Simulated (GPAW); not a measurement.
# Si K ELNES/XANES of diamond-type (Si)₁₋ₓ(Ge)ₓ at x = 0.875 from DFT

Aim: the Si K edge in diamond-type (Si)₁₋ₓ(Ge)ₓ at x = 0.875, one member of a composition series.

Main program and level: GPAW 26.7.0; X-ray absorption from dipole matrix elements to empty bands, plane-wave PAW PBE.

### Step 1. Starting point

The cell holds 16 atoms: 14 Ge and 2 Si. Cell: a = 7.961 Å, b = 7.961 Å, c = 7.961 Å, α = 60.0°, β = 60.0°, γ = 60.0°. 16-atom diamond-type cell, 14 of 16 Si sites taken by Ge at random, lattice constants typed for the ends and interpolated (Vegard).

### Step 2. Relaxation

The cell was built by hand, so its atoms are relaxed first: near-edge features follow bond lengths closely.

Input file relax.py:

```python
import numpy as np
from ase import Atoms
from ase.parallel import parprint, paropen
from gpaw import GPAW, PW, FermiDirac, Mixer, MixerDif, setup_paths
from ase.optimize import BFGS

atoms = Atoms('Ge4SiGe8SiGe2',
    cell=[[0, 5.629625, 5.629625],
     [5.629625, 0, 5.629625],
     [5.629625, 5.629625, 0]],
    scaled_positions=[[0.997945, 0.999422, 0.999396],
     [0.127207, 0.125992, 0.123135],
     [0.999218, 0.001635, 0.502569],
     [0.123194, 0.124944, 0.626019],
     [0.001465, 0.49988, 0.00186],
     [0.130535, 0.627412, 0.124584],
     [0.999593, 0.500908, 0.498858],
     [0.125544, 0.626362, 0.624361],
     [0.496124, 0.998495, 0.999159],
     [0.627989, 0.124152, 0.12494],
     [0.502728, 0.99975, 0.501444],
     [0.626065, 0.128691, 0.626001],
     [0.500698, 0.499544, 0.997921],
     [0.629452, 0.624489, 0.123093],
     [0.500495, 0.502423, 0.498089],
     [0.622025, 0.626992, 0.623641]],
    pbc=True)
atoms.calc = GPAW(legacy_gpaw=True, mode=PW(400, force_complex_dtype=True), xc='PBE', setups={},
    kpts={'size': (3, 3, 3), 'gamma': True}, occupations=FermiDirac(0.08),
    charge=0, mixer=Mixer(0.1, 5, 50), maxiter=150,
    convergence={'density': 0.0001, 'eigenstates': 1e-6}, txt='relax.txt')
steps = []
opt = BFGS(atoms, logfile='-')
opt.attach(lambda: steps.append([atoms.get_potential_energy(), float(np.linalg.norm(atoms.get_forces(), axis=1).max())]))
done = opt.run(fmax=0.05, steps=30)
out = dict(done=bool(done), steps=steps, frac=atoms.get_scaled_positions().tolist())
import json
with paropen('out.json', 'w') as f:
    json.dump(out, f)
```

Run with:

```sh
$ OMP_NUM_THREADS=1 mpirun -n 4 gpaw python relax.py
```

Numbers of over 12 decimals in the logs are rounded to 6 here.

What it wrote:

```text
Input parameters:
  convergence: {density: 0.0001,
                eigenstates: 1e-06}
  kpts: {gamma: True,
         size: (3, 3, 3)}
  maxiter: 150
  mixer: {backend: pulay,
          beta: 0.1,
          method: separate,
          nmaxold: 5,
          weight: 50}
  mode: {ecut: 400.0,
         force_complex_dtype: True,
         name: pw}
  occupations: {fixmagmom: False,
                name: fermi-dirac,
[...]
No difference between direct/indirect transitions

Forces in eV/Ang:
[...]
14 Ge    0.00117    0.01849   -0.00147
 15 Ge   -0.00672    0.02100   -0.00752
Step     Time          Energy          fmax
BFGS:    0 02:00:00      -73.201510        0.886172
BFGS:    1 02:00:24      -73.257327        0.685401
BFGS:    2 02:00:47      -73.327625        0.169054
BFGS:    3 02:01:02      -73.329316        0.134042
BFGS:    4 02:01:21      -73.331747        0.036025
[key lines of the parts left out:]
Converged after 8 iterations.
Dipole moment: (-25.513516, -26.079347, -24.181269) |e|*Ang
Free energy:    -73.331747
Fermi level: 6.03404
```

The job ended after 2 min (4 MPI ranks of Arm Neoverse V2, shared host; peak memory 0.31 GiB; 8.1 min of CPU time).

In 4 steps the energy fell by 130 meV (energies extrapolated to zero smearing) and the largest force to 0.036 eV/Å. Atom 6 (Ge; the text counts from 1, the script from 0) is among those that moved most, by 0.06 Å.

### Step 3. The field without a hole

The ground state comes first: it tells whether the system has a gap, which decides how the excited electron is treated.

Input file scf.py:

```python
import numpy as np
from ase import Atoms
from ase.parallel import parprint, paropen
from gpaw import GPAW, PW, FermiDirac, Mixer, MixerDif, setup_paths
from gpaw.test import gen
setup_paths.insert(0, '.')
gen('Si', name='nch1s', xcname='PBE', corehole=(1, 0, 0), write_xml=True)
from gpaw.mpi import world
world.barrier()

atoms = Atoms('Ge4SiGe8SiGe2',
    cell=[[0, 5.629625, 5.629625],
     [5.629625, 0, 5.629625],
     [5.629625, 5.629625, 0]],
    scaled_positions=[[0.9994759, 0.0007193, 0.9998553],
     [0.1226629, 0.1305673, 0.1234632],
     [0.0004462, 0.0007609, 0.5000313],
     [0.1258079, 0.1259631, 0.6246404],
     [0.9977933, 0.5023652, 0.0018773],
     [0.1263391, 0.6240966, 0.123526],
     [0.9994908, 0.5010587, 0.5001343],
     [0.1228807, 0.6242034, 0.6300863],
     [0.5009025, 0.9944032, 0.0019614],
     [0.6245793, 0.1238354, 0.1254719],
     [0.5010378, 0.0017488, 0.5005546],
     [0.6254803, 0.1275788, 0.6253969],
     [0.5046768, 0.5003528, 0.0001825],
     [0.6330843, 0.6227098, 0.1212784],
     [0.5011118, 0.5040938, 0.4929771],
     [0.6245064, 0.6266373, 0.6236335]],
    pbc=True)
atoms.calc = calc = GPAW(legacy_gpaw=True, mode=PW(400, force_complex_dtype=True), xc='PBE', setups={4: 'nch1s'},
    kpts={'size': (3, 3, 3), 'gamma': True}, occupations=FermiDirac(0.05),
    charge=0, mixer=Mixer(0.1, 5, 50), maxiter=150,
    convergence={'density': 0.0001, 'eigenstates': 1e-6}, txt='scf.txt')
energy = atoms.get_potential_energy() + calc.get_reference_energy()
ef = calc.get_fermi_level()
out = dict(energy=energy, fermi=ef, forces=atoms.get_forces().tolist())
parprint(f'all-electron energy {energy:.4f} eV, Fermi level {ef:.4f} eV')
ev = np.array([[calc.get_eigenvalues(k, s) for k in range(len(calc.get_ibz_k_points()))] for s in range(calc.get_number_of_spins())])
out['homo'], out['lumo'], out['counts'] = ev[ev < ef].max(), ev[ev > ef].min(), sorted(set((ev < ef).sum((0, 2)).tolist()))
out['filled'] = (ev[:, 0] < ef).sum(1).tolist()
import json
with paropen('out.json', 'w') as f:
    json.dump(out, f)
```

Run with:

```sh
$ OMP_NUM_THREADS=1 mpirun -n 4 gpaw python scf.py
```

What it wrote:

```text
Input parameters:
  convergence: {density: 0.0001,
                eigenstates: 1e-06}
  kpts: {gamma: True,
         size: (3, 3, 3)}
  maxiter: 150
  mixer: {backend: pulay,
          beta: 0.1,
          method: separate,
          nmaxold: 5,
          weight: 50}
  mode: {ecut: 400.0,
         force_complex_dtype: True,
         name: pw}
  occupations: {fixmagmom: False,
                name: fermi-dirac,
                width: 0.05}
  setups: {4: nch1s}
  xc: PBE

Initialize ...

[... PAW data sets ...]

Reference energy: -815139.618679  # eV

Spin-paired calculation

[... convergence settings ...]
Symmetries present (total): 1
  [... symmetry matrices ...]

27 k-points: 3 x 3 x 3 Monkhorst-Pack grid
14 k-points in the irreducible part of the Brillouin zone
       k-points in crystal coordinates                weights
   0:     0.00000000    0.00000000    0.00000000          1/27
   1:     0.00000000    0.00000000    0.33333333          2/27
   2:     0.00000000    0.33333333   -0.33333333          2/27
   3:     0.00000000    0.33333333    0.00000000          2/27
   4:     0.00000000    0.33333333    0.33333333          2/27
   5:     0.33333333   -0.33333333   -0.33333333          2/27
   6:     0.33333333   -0.33333333    0.00000000          2/27
   7:     0.33333333   -0.33333333    0.33333333          2/27
   8:     0.33333333    0.00000000   -0.33333333          2/27
   9:     0.33333333    0.00000000    0.00000000          2/27
          ...
  13:     0.33333333    0.33333333    0.33333333          2/27

Wave functions: Plane wave expansion
  Cutoff energy: 400.000 eV
  Number of coefficients (min, max): 6423, 6481
  Pulay-stress correction: 0.000000 eV/Ang^3 (de/decut=0.000000)
  Using FFTW library
  Wavefunction extrapolation:
    Improved wavefunction reuse through dual PAW basis

Occupation numbers: Fermi-Dirac:
  width: 0.0500  # eV

Eigensolver
   Davidson(niter=2)

Densities:
  Coarse grid: 40*40*40 grid
  Fine grid: 80*80*80 grid
  Total Charge: 0.000000

Density mixing:
  Method: separate
  Backend: pulay
  Linear mixing parameter: 0.1
  old densities: 5
  Width of damping distribution: 1.1
  Damping of long wavelength oscillations: 50

[... Hamiltonian set-up ...]
Number of atoms: 16
Number of atomic orbitals: 64
Number of bands in calculation: 43
Number of valence electrons: 64
Bands to converge: occupied

... initialized

Initializing position-dependent things.

Density initialized from atomic densities
Creating initial wave functions:
  43 bands from LCAO basis set

                      Ge
              Si        Ge
                         Ge
                   Ge
                Si
                    Ge
                  Ge
         Ge Ge         Ge
              Ge
              Ge

                Ge

       Ge   Ge

Atomic positions and initial magnetic moments

Positions:
   0 Ge     5.632860   11.255485    5.630724    ( 0.0000,  0.0000,  0.0000)
   1 Ge     1.430096    1.385598    1.425591    ( 0.0000,  0.0000,  0.0000)
   2 Ge     2.819272    2.817501    0.006796    ( 0.0000,  0.0000,  0.0000)
   3 Ge     4.225616    4.224743    1.417376    ( 0.0000,  0.0000,  0.0000)
   4 Si     2.838696    5.627771    8.445330    ( 0.0000,  0.0000,  0.0000)
   5 Ge     4.208835    1.406647    4.224672    ( 0.0000,  0.0000,  0.0000)
   6 Ge     5.636341    8.442327    8.447531    ( 0.0000,  0.0000,  0.0000)
[...]
13 Si     4.188375    4.246779    7.069650    ( 0.0000,  0.0000,  0.0000)
  14 Ge     5.613135    5.596348    5.658931    ( 0.0000,  0.0000,  0.0000)
  15 Ge     7.038556    7.026560    7.043470    ( 0.0000,  0.0000,  0.0000)

Unit cell:
           periodic     x           y           z      points  spacing
  1. axis:    yes    0.000000    5.629625    5.629625    40     0.1625
  2. axis:    yes    5.629625    0.000000    5.629625    40     0.1625
  3. axis:    yes    5.629625    5.629625    0.000000    40     0.1625

  Lengths:   7.961492   7.961492   7.961492
  Angles:   60.000000  60.000000  60.000000

Effective grid spacing dv^(1/3) = 0.1773

iter:   1   -73.628415
iter:   2   -73.594566   -2.22  -0.88
iter:   3   -73.631237   -1.72  -0.91
iter:   4   -73.407633   -3.06  -1.27
iter:   5   -73.362982   -3.14  -1.66
iter:   6   -73.340329   -4.06  -1.68
iter:   7   -73.324906   -3.84  -1.94
iter:   8   -73.325282c  -3.59  -2.46
iter:   9   -73.322667c  -4.49  -2.62
iter:  10   -73.322669c  -5.46  -3.22
iter:  11   -73.322668c  -7.19c -3.45
iter:  12   -73.322677c  -6.66c -3.52
iter:  13   -73.322688c  -6.85c -3.76
iter:  14   -73.322688c  -7.98c -3.86
iter:  15   -73.322685c  -7.37c -4.06c

Converged after 15 iterations.

Dipole moment: (-25.507176, -26.071636, -24.173118) |e|*Ang

Energy contributions relative to reference atoms: (reference = -815139.618679)

Kinetic:       +198.558527
Potential:     -176.445619
External:        +0.000000
XC:             -95.458996
Entropy (-ST):   -0.006521
Local:           +0.026663
SIC:             +0.000000
--------------------------
Free energy:    -73.325946
Extrapolated:   -73.322685

Showing only first 2 kpts
 Kpt  Band  Eigenvalues  Occupancy
  0    30      5.92012    1.81819
  0    31      5.92313    1.80800
  0    32      6.13026    0.26015
  0    33      6.13291    0.24839

  1    30      5.41409    1.99999
  1    31      5.41651    1.99999
  1    32      6.49905    0.00019
  1    33      6.81996    0.00000

Fermi level: 6.03525

Gap: 0.207 eV
Transition (v -> c):
  (s=0, k=0, n=31, [0.00, 0.00, 0.00]) -> (s=0, k=0, n=32, [0.00, 0.00, 0.00])
No difference between direct/indirect transitions

Forces in eV/Ang:
  0 Ge   -0.00459    0.02531    0.00986
  1 Ge   -0.00548    0.00686    0.00928
  2 Ge   -0.00741   -0.00259    0.00266
  3 Ge    0.00679   -0.00110   -0.01193
  4 Si   -0.01527   -0.00752   -0.00547
  5 Ge   -0.01301   -0.02006   -0.01717
  6 Ge   -0.00605   -0.00213    0.01894
[...]
13 Si    0.03144   -0.01785   -0.02191
 14 Ge    0.00352    0.01860   -0.00338
 15 Ge   -0.00261    0.01660   -0.00726
Scalar-relativistic atomic PBE calculation for Si (Silicon, Z=14)
Core hole in 1s state (1s occupation: 2.0)
450 radial gridpoints.
|------------------------------------------------|
|------------------------------------------------|
[... the atom generator's iteration count ...]

Energy contributions:
-------------------------
Kinetic:     +290.505138
XC:           -20.648327
Potential:   -559.674629
-------------------------
Total:       -289.817817

state      eigenvalue         ekin         rmax
-----------------------------------------------
1s^2.0 :   -65.623113    92.786473        0.073
2s^2.0 :    -5.126087    13.134468        0.455
2p^6.0 :    -3.511732    12.248328        0.388
3s^2.0 :    -0.397334     1.579131        1.789
3p^2.0 :    -0.149969     1.007513        2.155
-----------------------------------------------
(units: Bohr and Hartree)

Generating PAW setup
Kinetic energy of the core from tauc = 285.948705
Cutoffs:
rc(s)=2.000
rc(p)=2.000
rc(d)=2.000
rc(vbar)=1.800
rc(comp)=2.000
rc(nct)=2.000

Kinetic energy of the core states: 285.331851
Charge: 0.0
Core electrons: 10.0
Valence electrons: 4.0
Pseudo-core charge: 0.181389
Shape function alpha=2.500
Pseudo-electron charge 4.411452
state    eigenvalue         norm
--------------------------------
3s(2) :    -0.397334     1.109262
*s    :     0.602666
3p(2) :    -0.149969     1.005769
*p    :     0.850031
*d    :     0.000000
--------------------------------

Diagonalizing with gridspacing h=0.050

state   all-electron     PAW
-------------------------------
3s:      -0.397334    -0.397486
3p:      -0.149969    -0.150100
*d:                    0.031888
*f:                    0.068154
-------------------------------
all-electron energy -815212.9414 eV, Fermi level 6.0352 eV
```

The job ended after 39 s (4 MPI ranks; peak memory 0.32 GiB).

The mesh shows a gap of only 0.21 eV, so the system is treated as a metal and the core electron is put at the Fermi level (neutral cell).

### Step 4. Reference energy of the cell

The photon energy needs a difference of total energies, so the cell and mesh of the coming hole run are first run without a hole.

Changes to scf.py since step 3:

```diff
@@ -32,3 +32,3 @@
 atoms.calc = calc = GPAW(legacy_gpaw=True, mode=PW(400, force_complex_dtype=True), xc='PBE', setups={4: 'nch1s'},
-    kpts={'size': (3, 3, 3), 'gamma': True}, occupations=FermiDirac(0.05),
+    kpts={'size': (3, 3, 3), 'gamma': True}, occupations=FermiDirac(0.1),
     charge=0, mixer=Mixer(0.1, 5, 50), maxiter=150,
```

What it wrote:

```text
Input parameters:
  convergence: {density: 0.0001,
                eigenstates: 1e-06}
  kpts: {gamma: True,
         size: (3, 3, 3)}
  maxiter: 150
  mixer: {backend: pulay,
          beta: 0.1,
          method: separate,
          nmaxold: 5,
          weight: 50}
  mode: {ecut: 400.0,
         force_complex_dtype: True,
         name: pw}
  occupations: {fixmagmom: False,
                name: fermi-dirac,
[...]
3s(2) :    -0.397334     1.109262
*s    :     0.602666
3p(2) :    -0.149969     1.005769
*p    :     0.850031
*d    :     0.000000
--------------------------------

Diagonalizing with gridspacing h=0.050

state   all-electron     PAW
-------------------------------
3s:      -0.397334    -0.397486
3p:      -0.149969    -0.150100
*d:                    0.031888
*f:                    0.068154
-------------------------------
all-electron energy -815212.9394 eV, Fermi level 6.0268 eV
[key lines of the parts left out:]
Converged after 15 iterations.
Dipole moment: (-25.518145, -26.083239, -24.186444) |e|*Ang
Free energy:    -73.337148
Fermi level: 6.02677
```

The job ended after 39 s (4 MPI ranks; peak memory 0.32 GiB).

Reference energy: -815212.939 eV with the cores included.

(Continued in part 2 of 3.)

[Banner, clock and machine lines of the logs are left out without a mark of their own.]

[Logs are printed without paths, hosts, clocks, repeated set-up lines and the standing remarks that a program may print on its own settings, such as how far it seeks lower states.]

[Hosts, paths, dates, database ids (printed as entryN), source tags and the programs' standing remarks are cut or masked in the printed files.]

[Lists of maxima count a maximum above −3 eV only where it reaches 4 % of the highest in the window and stands out from its surroundings by 2 % of it (1.5 % where it reaches 55 %); shoulders and weaker maxima are passed over, and of the rest the first, up to two pre-edge ones and the few strongest are named.]
